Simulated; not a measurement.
# Br on Pt(100): change of the work function, part 2 of 4

Wanted: Δφ(θ) for Br/Pt(100), starting from the hollow site.

Plane-wave DFT, PBE, built-in PAW.

So far, work function, upper face (eV): step 2 (the clean slab) 5.66.

## 3. Adsorbate added, k-mesh 4×4×1, coverage 0.111 ML

System of this step: Br/Pt(100). The cell holds 37 atoms: 36 Pt and 1 Br. Its edges and angles: a = 8.316 Å, b = 8.316 Å, c = 25.702 Å, α = 90.0°, β = 90.0°, γ = 90.0°. Vacuum lies along c.

The clean slab as it ended is repeated in the plane and the adsorbate is set on one face; the cell's size fixes the coverage, and the k-mesh shrinks with it to keep the sampling density about even. Adsorbate and upper layers relax, since the dipole depends on the height.

The input, input.yaml:

```yaml
crystal:
  lattice:
    - [8.3155757469, 0.0, 0.0]
    - [0.0, 8.3155757469, 0.0]
    - [0.0, 0.0, 25.7023289771]
  atoms:
    - { symbol: Pt, position: [0.1666666667, 0.1666666667, 0.3501628202] }
    - { symbol: Pt, position: [0.0, 0.0, 0.426420501] }
    - { symbol: Pt, position: [0.1666666667, 0.1666666667, 0.5044312626] }
    - { symbol: Pt, position: [0.0, 0.0, 0.581211683] }
    - { symbol: Pt, position: [0.1666666667, 0.5, 0.3501628202] }
    - { symbol: Pt, position: [0.0, 0.3333333333, 0.426420501] }
    - { symbol: Pt, position: [0.1666666667, 0.5, 0.5044312626] }
    - { symbol: Pt, position: [0.0, 0.3333333333, 0.581211683] }
    - { symbol: Pt, position: [0.1666666667, 0.8333333333, 0.3501628202] }
    - { symbol: Pt, position: [0.0, 0.6666666667, 0.426420501] }
    - { symbol: Pt, position: [0.1666666667, 0.8333333333, 0.5044312626] }
    - { symbol: Pt, position: [0.0, 0.6666666667, 0.581211683] }
    - { symbol: Pt, position: [0.5, 0.1666666667, 0.3501628202] }
    - { symbol: Pt, position: [0.3333333333, 0.0, 0.426420501] }
    - { symbol: Pt, position: [0.5, 0.1666666667, 0.5044312626] }
    - { symbol: Pt, position: [0.3333333333, 0.0, 0.581211683] }
    - { symbol: Pt, position: [0.5, 0.5, 0.3501628202] }
    - { symbol: Pt, position: [0.3333333333, 0.3333333333, 0.426420501] }
    - { symbol: Pt, position: [0.5, 0.5, 0.5044312626] }
    - { symbol: Pt, position: [0.3333333333, 0.3333333333, 0.581211683] }
    - { symbol: Pt, position: [0.5, 0.8333333333, 0.3501628202] }
    - { symbol: Pt, position: [0.3333333333, 0.6666666667, 0.426420501] }
    - { symbol: Pt, position: [0.5, 0.8333333333, 0.5044312626] }
    - { symbol: Pt, position: [0.3333333333, 0.6666666667, 0.581211683] }
    - { symbol: Pt, position: [0.8333333333, 0.1666666667, 0.3501628202] }
    - { symbol: Pt, position: [0.6666666667, 0.0, 0.426420501] }
    - { symbol: Pt, position: [0.8333333333, 0.1666666667, 0.5044312626] }
    - { symbol: Pt, position: [0.6666666667, 0.0, 0.581211683] }
    - { symbol: Pt, position: [0.8333333333, 0.5, 0.3501628202] }
    - { symbol: Pt, position: [0.6666666667, 0.3333333333, 0.426420501] }
    - { symbol: Pt, position: [0.8333333333, 0.5, 0.5044312626] }
    - { symbol: Pt, position: [0.6666666667, 0.3333333333, 0.581211683] }
    - { symbol: Pt, position: [0.8333333333, 0.8333333333, 0.3501628202] }
    - { symbol: Pt, position: [0.6666666667, 0.6666666667, 0.426420501] }
    - { symbol: Pt, position: [0.8333333333, 0.8333333333, 0.5044312626] }
    - { symbol: Pt, position: [0.6666666667, 0.6666666667, 0.581211683] }
    - { symbol: Br, position: [0.1666666667, 0.1666666667, 0.6498371798] }
kpoints:
  mp_grid: { grid: [4, 4, 1] }
hamiltonian:
  xc: pbe
scf:
  occupations: { method: fermi_dirac, width: 0.1 }
  convergence: { dr2_threshold: 1.0e-08 }
efield:
  axis: 3
  dipole_correction: true
  ramp_position: 0.97
  ramp_width: 0.06
relax:
  f_tol: 0.02
  max_steps: 60
  constraints:
    - { sites: [0, 1, 4, 5, 8, 9, 12, 13, 16, 17, 20, 21, 24, 25, 28, 29, 32, 33] }
output:
  write_potential: true
  write_density: true
  volumetric_format: npy
```

Command:

```
$ dft run input.yaml --threads 4 --pin off --max-ram 16384MiB --backend cpu --events-out ev --progress --plain --runs-dir out
```

Numbers of over 12 decimals in the logs are rounded to 6 here.

What it wrote:

```text
[...]
Crystal: 37 atoms, lattice volume = 1777.285 Å³
Basis set: ecut = 420 eV, 34613 PW (Γ), exchange–correlation on 120×120×360 points (8 copies of the dense FFT grid, shifted against one another)
Bands: 393, of which v1, the nominal top of the filled ones, is band 328 counted from 1 (327 counted from 0)
Symmetry: 8 space group operations
[...]
k-points: 6 of 16
[...]
SCF iter   1: F=—  HF=-453598.644153 eV  |F-HF|=—  |Δ(HF+E_count)|=         —  Δρ=8.20e-3  dr2=1.35e1  ethr=1.77e-3  p=0.076 e·Å  D=7.69e-3 V/Å  ΔV_dip=-0.20 eV  dr2_dipole=3.62e0  V_vac-E_F(+/−)=4.94/5.14 eV  ⟨swp⟩=8.5  Hψ=10021  notcnv=0  defer=108
[...]
SCF iter  13: F=-453598.348236 eV  HF=-453598.348236 eV  |F-HF|=1.50e-8  |Δ(HF+E_count)|=   7.24e-8  Δρ=2.92e-7  dr2=3.36e-9  ethr=1.53e-12  p=0.181 e·Å  D=1.84e-2 V/Å  ΔV_dip=-0.47 eV  dr2_dipole=8.01e-12  V_vac-E_F(+/−)=5.19/5.67 eV  ⟨swp⟩=9.0  Hψ=15132  notcnv=0
SCF 1 converged in 13 iterations: F = -453598.348236 eV  dr2 = 3.36e-9
[...]
relax step   1: F+E_penalty+E_count = -453598.34823621 eV  Δ(F+E_penalty+E_count) = +0.000e0 eV  max|allowed force component| = 7.070e-1 eV/Å  Δτ_max = 0.0000 Å  (13 SCF iters, accepted)
[...]
SCF iter  13: F=-453598.475306 eV  HF=-453598.475306 eV  |F-HF|=1.01e-8  |Δ(HF+E_count)|=   2.87e-8  Δρ=1.98e-7  dr2=2.40e-9  ethr=1.53e-12  p=0.151 e·Å  D=1.54e-2 V/Å  ΔV_dip=-0.39 eV  dr2_dipole=1.03e-10  V_vac-E_F(+/−)=5.27/5.67 eV  ⟨swp⟩=8.2  Hψ=13681  notcnv=0
SCF 2 converged in 13 iterations: F = -453598.475306 eV  dr2 = 2.40e-9
[...]
relax step   2: F+E_penalty+E_count = -453598.47530578 eV  Δ(F+E_penalty+E_count) = -1.271e-1 eV  max|allowed force component| = 4.328e-1 eV/Å  Δτ_max = 0.1402 Å  (13 SCF iters, accepted)
SCF iter   1: F=—  HF=-453598.550012 eV  |F-HF|=—  |Δ(HF+E_count)|=         —  Δρ=2.20e-3  dr2=1.39e-1  ethr=9.18e-5  p=0.151 e·Å  D=1.54e-2 V/Å  ΔV_dip=-0.39 eV  dr2_dipole=2.64e-2  V_vac-E_F(+/−)=5.27/5.66 eV  ⟨swp⟩=6.0  Hψ=5982  notcnv=0  defer=157
[...]
SCF iter  11: F=-453598.538689 eV  HF=-453598.538689 eV  |F-HF|=2.19e-8  |Δ(HF+E_count)|=   4.38e-8  Δρ=4.45e-7  dr2=5.96e-9  ethr=1.53e-12  p=0.162 e·Å  D=1.65e-2 V/Å  ΔV_dip=-0.42 eV  dr2_dipole=3.02e-11  V_vac-E_F(+/−)=5.24/5.67 eV  ⟨swp⟩=8.8  Hψ=14572  notcnv=0
SCF 3 converged in 11 iterations: F = -453598.538689 eV  dr2 = 5.96e-9
relax step   3: F+E_penalty+E_count = -453598.53868942 eV  Δ(F+E_penalty+E_count) = -6.338e-2 eV  max|allowed force component| = 1.396e-2 eV/Å  Δτ_max = 0.0498 Å  (11 SCF iters, accepted)
NSCF: frozen V_eff on 6 k-points
the search or the solves at the SCF's close may have found levels that the self-consistency loop had missed (the run counts none). By its estimate they hold under 1e-12 electrons; where the run keeps them, the occupations were computed again with them
[...]
SCF converged after 11 iterations
Free energy (F): -453598.538689 eV
[...]
Internal energy: -453596.494403 eV  (E = F + TS)
E sigma→0 (E₀):  -453597.516546 eV
Entropy (-TS):   -2.044287 eV (-55.251 meV/atom)
Fermi energy:    3.480655 eV
Dipole field:    D = 0.016480 V/Å  (p = 0.161862 e·Å, saw-weighted, corrected)
Work function:   Φ+ = 5.2446 eV   Φ− = 5.6682 eV
[...]
--- Forces (eV/Å), atoms counted from 1 ---
  atom   1  Pt    -0.00000000     0.00000000    -0.10322081
  atom   2  Pt     0.01905904     0.01905904     0.04436932
  atom   3  Pt    -0.00000000     0.00000000    -0.00208472
  atom   4  Pt    -0.01395964    -0.01395964     0.00895728
  atom   5  Pt     0.00000000    -0.01658359    -0.08536196
  atom   6  Pt     0.01905904    -0.01905904     0.04436932
  atom   7  Pt     0.00000000    -0.00338974    -0.00877108
  atom   8  Pt    -0.01395964     0.01395964     0.00895728
  atom   9  Pt     0.00000000     0.01658359    -0.08536196
  atom  10  Pt    -0.12134609     0.00000000     0.05987360
  atom  11  Pt     0.00000000     0.00338974    -0.00877108
  atom  12  Pt     0.01241315     0.00000000     0.01364660
  atom  13  Pt    -0.01658359     0.00000000    -0.08536196
  atom  14  Pt    -0.01905904     0.01905904     0.04436932
  atom  15  Pt    -0.00338974     0.00000000    -0.00877108
  atom  16  Pt     0.01395964    -0.01395964     0.00895728
  atom  17  Pt    -0.01751235    -0.01751235    -0.09361635
  atom  18  Pt    -0.01905904    -0.01905904     0.04436932
  atom  19  Pt     0.00696725     0.00696725    -0.00375651
  atom  20  Pt     0.01395964     0.01395964     0.00895728
  atom  21  Pt    -0.01751235     0.01751235    -0.09361635
  atom  22  Pt     0.12134609     0.00000000     0.05987360
  atom  23  Pt     0.00696725    -0.00696725    -0.00375651
  atom  24  Pt    -0.01241315     0.00000000     0.01364660
  atom  25  Pt     0.01658359     0.00000000    -0.08536196
  atom  26  Pt     0.00000000    -0.12134609     0.05987360
  atom  27  Pt     0.00338974     0.00000000    -0.00877108
  atom  28  Pt     0.00000000     0.01241315     0.01364660
  atom  29  Pt     0.01751235    -0.01751235    -0.09361635
  atom  30  Pt     0.00000000     0.12134609     0.05987360
  atom  31  Pt    -0.00696725     0.00696725    -0.00375651
  atom  32  Pt     0.00000000    -0.01241315     0.01364660
  atom  33  Pt     0.01751235     0.01751235    -0.09361635
  atom  34  Pt     0.00000000     0.00000000     0.38364115
  atom  35  Pt    -0.00696725    -0.00696725    -0.00375651
  atom  36  Pt     0.00000000     0.00000000    -0.00962049
  atom  37  Br    -0.00000000     0.00000000    -0.01005702
  max |Σ_I F_I| component: 2.17e-5 eV/Å
--- Band table (eV; the first three rows and the last of 6) ---
  k-point 0: bands = [... 324 lower, 3.3392, 3.3392, 3.3477, 3.3639, 3.3962, 3.4017, 3.4017, 3.4416, ... 61 higher]
  k-point 1: bands = [... 324 lower, 3.3623, 3.3948, 3.4036, 3.4347, 3.4681, 3.4879, 3.4913, 3.5085, ... 61 higher]
  k-point 2: bands = [... 324 lower, 3.4015, 3.4378, 3.4482, 3.4532, 3.4629, 3.4773, 3.4853, 3.5343, ... 61 higher]
  k-point 5: bands = [... 324 lower, 3.5132, 3.5137, 3.5137, 3.6248, 3.6546, 3.7025, 3.7025, 3.7085, ... 61 higher]
--- Relaxed structure (3 steps of the walk, 3 accepted, 0 SCFs on fresh bases) ---
  F+E_penalty+E_count = -453598.53868942 eV   max|allowed force component| = 1.396e-2 eV/Å
  atoms:
    - { symbol: Pt, position: [0.166667, 0.166667, 0.3501628202] }
    - { symbol: Pt, position: [1.6666659794015235e-11, 1.6666659794015235e-11, 0.426420501] }
    - { symbol: Pt, position: [0.166667, 0.166667, 0.504833] }
    - { symbol: Pt, position: [-0.00731417, -0.00731417, 0.582582] }
    - { symbol: Pt, position: [0.166667, 0.500000, 0.3501628202] }
    - { symbol: Pt, position: [1.6666659794015235e-11, 0.333333, 0.426420501] }
    - { symbol: Pt, position: [0.166667, 0.499925, 0.504085] }
    - { symbol: Pt, position: [-0.00731417, 0.340648, 0.582582] }
    - { symbol: Pt, position: [0.166667, 0.833333, 0.3501628202] }
    - { symbol: Pt, position: [1.6666659794015235e-11, 0.666667, 0.426420501] }
    - { symbol: Pt, position: [0.166667, 0.833409, 0.504085] }
    - { symbol: Pt, position: [0.000523774, 0.666667, 0.581435] }
    - { symbol: Pt, position: [0.500000, 0.166667, 0.3501628202] }
    - { symbol: Pt, position: [0.333333, 1.6666659794015235e-11, 0.426420501] }
    - { symbol: Pt, position: [0.499925, 0.166667, 0.504085] }
    - { symbol: Pt, position: [0.340648, -0.00731417, 0.582582] }
    - { symbol: Pt, position: [0.500000, 0.500000, 0.3501628202] }
    - { symbol: Pt, position: [0.333333, 0.333333, 0.426420501] }
    - { symbol: Pt, position: [0.498950, 0.498950, 0.504975] }
    - { symbol: Pt, position: [0.340648, 0.340648, 0.582582] }
    - { symbol: Pt, position: [0.500000, 0.833333, 0.3501628202] }
    - { symbol: Pt, position: [0.333333, 0.666667, 0.426420501] }
    - { symbol: Pt, position: [0.498950, 0.834383, 0.504975] }
    - { symbol: Pt, position: [0.332810, 0.666667, 0.581435] }
    - { symbol: Pt, position: [0.833333, 0.166667, 0.3501628202] }
    - { symbol: Pt, position: [0.666667, 1.6666659794015235e-11, 0.426420501] }
    - { symbol: Pt, position: [0.833409, 0.166667, 0.504085] }
    - { symbol: Pt, position: [0.666667, 0.000523774, 0.581435] }
    - { symbol: Pt, position: [0.833333, 0.500000, 0.3501628202] }
    - { symbol: Pt, position: [0.666667, 0.333333, 0.426420501] }
    - { symbol: Pt, position: [0.834383, 0.498950, 0.504975] }
    - { symbol: Pt, position: [0.666667, 0.332810, 0.581435] }
    - { symbol: Pt, position: [0.833333, 0.833333, 0.3501628202] }
    - { symbol: Pt, position: [0.666667, 0.666667, 0.426420501] }
    - { symbol: Pt, position: [0.834383, 0.834383, 0.504975] }
    - { symbol: Pt, position: [0.666667, 0.666667, 0.581660] }
    - { symbol: Br, position: [0.166667, 0.166667, 0.649722] }
```

The job ended after 19 min (4 threads of Arm Neoverse N1, shared host; peak memory 12 GiB; 73 min of CPU time).

This run has no spin polarisation although its electron count is odd.

Step by step:

```
step  energy less that of the first step (eV)  largest force component (eV/Å)
   1                                   0.0000                          0.7070
   2                                  -0.1271                          0.4328
   3                                  -0.1905                          0.0140
```

The run keeps the 8 symmetry operations that it works with, so distortions that break them were not tested.

The atoms that moved most (Å):

```csv
atom,dx,dy,dz,length
Pt4,-0.061,-0.061,0.035,0.093
Pt8,-0.061,0.061,0.035,0.093
Pt16,0.061,-0.061,0.035,0.093
Pt20,0.061,0.061,0.035,0.093
Pt19,-0.009,-0.009,0.014,0.019
Pt23,-0.009,0.009,0.014,0.019
Pt31,0.009,-0.009,0.014,0.019
Pt35,0.009,0.009,0.014,0.019
```

The relaxed structure:

```cif
data_structure
_symmetry_space_group_name_H-M 'P 1'
_symmetry_Int_Tables_number 1
_cell_length_a 8.3156
_cell_length_b 8.3156
_cell_length_c 25.7023
_cell_angle_alpha 90.000
_cell_angle_beta 90.000
_cell_angle_gamma 90.000
_cell_volume 1777.29
loop_
_atom_site_label
_atom_site_type_symbol
_atom_site_fract_x
_atom_site_fract_y
_atom_site_fract_z
_atom_site_occupancy
Pt1 Pt 0.16667 0.16667 0.35016 1
Pt2 Pt 0.00000 0.00000 0.42642 1
Pt3 Pt 0.16667 0.16667 0.50483 1
Pt4 Pt 0.99269 0.99269 0.58258 1
Pt5 Pt 0.16667 0.50000 0.35016 1
Pt6 Pt 0.00000 0.33333 0.42642 1
Pt7 Pt 0.16667 0.49992 0.50409 1
Pt8 Pt 0.99269 0.34065 0.58258 1
Pt9 Pt 0.16667 0.83333 0.35016 1
Pt10 Pt 0.00000 0.66667 0.42642 1
Pt11 Pt 0.16667 0.83341 0.50409 1
Pt12 Pt 0.00052 0.66667 0.58144 1
Pt13 Pt 0.50000 0.16667 0.35016 1
Pt14 Pt 0.33333 0.00000 0.42642 1
Pt15 Pt 0.49992 0.16667 0.50409 1
Pt16 Pt 0.34065 0.99269 0.58258 1
Pt17 Pt 0.50000 0.50000 0.35016 1
Pt18 Pt 0.33333 0.33333 0.42642 1
Pt19 Pt 0.49895 0.49895 0.50497 1
Pt20 Pt 0.34065 0.34065 0.58258 1
Pt21 Pt 0.50000 0.83333 0.35016 1
Pt22 Pt 0.33333 0.66667 0.42642 1
Pt23 Pt 0.49895 0.83438 0.50497 1
Pt24 Pt 0.33281 0.66667 0.58144 1
Pt25 Pt 0.83333 0.16667 0.35016 1
Pt26 Pt 0.66667 0.00000 0.42642 1
Pt27 Pt 0.83341 0.16667 0.50409 1
Pt28 Pt 0.66667 0.00052 0.58144 1
Pt29 Pt 0.83333 0.50000 0.35016 1
Pt30 Pt 0.66667 0.33333 0.42642 1
Pt31 Pt 0.83438 0.49895 0.50497 1
Pt32 Pt 0.66667 0.33281 0.58144 1
Pt33 Pt 0.83333 0.83333 0.35016 1
Pt34 Pt 0.66667 0.66667 0.42642 1
Pt35 Pt 0.83438 0.83438 0.50497 1
Pt36 Pt 0.66667 0.66667 0.58166 1
Br37 Br 0.16667 0.16667 0.64972 1
```

Numbers from this step:

```yaml
energy_at_zero_smearing: -453597.5165 eV
work_function_upper_face: 5.245 eV
work_function_lower_face: 5.668 eV
dipole_along_the_normal: 0.1619 e·Å
step_between_the_vacuum_levels: -0.4236 eV
```

Running mean over 1.96 Å of the planar mean; the ramp of the sawtooth is left out. Electron's electrostatic potential energy less the Fermi level against z:

z (Å), electron's electrostatic potential energy less the Fermi level (eV) and a bar from the least value:
```
      3.0        5.7 ##############################
      3.5        5.7 ##############################
      4.0        5.7 ##############################
      4.5        5.7 ##############################
      5.0        5.7 ##############################
      5.5        5.7 ##############################
      6.0        5.6 ##############################
      6.5        5.5 ##############################
      7.0        5.0 #############################
      7.5        2.6 #########################
      8.0       -3.0 ###############
      8.5       -8.8 ######
      9.0      -11.3 #
      9.5      -11.8 
     10.0      -12.0 
     10.5      -12.1 
     11.0      -12.1 
     11.5      -11.8 
     12.0      -11.6 #
     12.5      -11.9 
     13.0      -12.1 
     13.5      -11.8 
     14.0      -11.6 #
     14.5      -11.6 #
     15.0      -11.4 #
     15.5       -9.0 #####
     16.0       -3.8 ##############
     16.5        1.2 ######################
     17.0        3.3 ##########################
     17.5        4.1 ###########################
     18.0        4.8 #############################
     18.5        5.1 #############################
     19.0        5.2 #############################
     19.5        5.2 #############################
     20.0        5.2 #############################
     20.5        5.2 #############################
     21.0        5.2 #############################
     21.5        5.2 #############################
     22.0        5.2 #############################
     22.5        5.2 #############################
```

The relaxation took 3 steps and lowered the energy by 0.19 eV; the largest force on the free atoms ends at 0.014 eV/Å.

The covered face has 5.24 eV, -0.41 eV against the clean one; the bare back face has moved by +0.02 eV, a measure of how thin the slab is.

(Part 2 of 4 ends here.)

[Logs are printed without paths, hosts, clocks, repeated set-up lines and the standing remarks that a program may print on its own settings, such as how far it seeks lower states.]

[Hosts, paths, dates, database ids (printed as entryN), source tags and the programs' standing remarks are cut or masked in the printed files.]

[Maps of the electrostatic potential energy from the program leave out the sawtooth potential of an applied field or a dipole correction, so their vacuum need not be flat; planar profiles and work functions include it.]
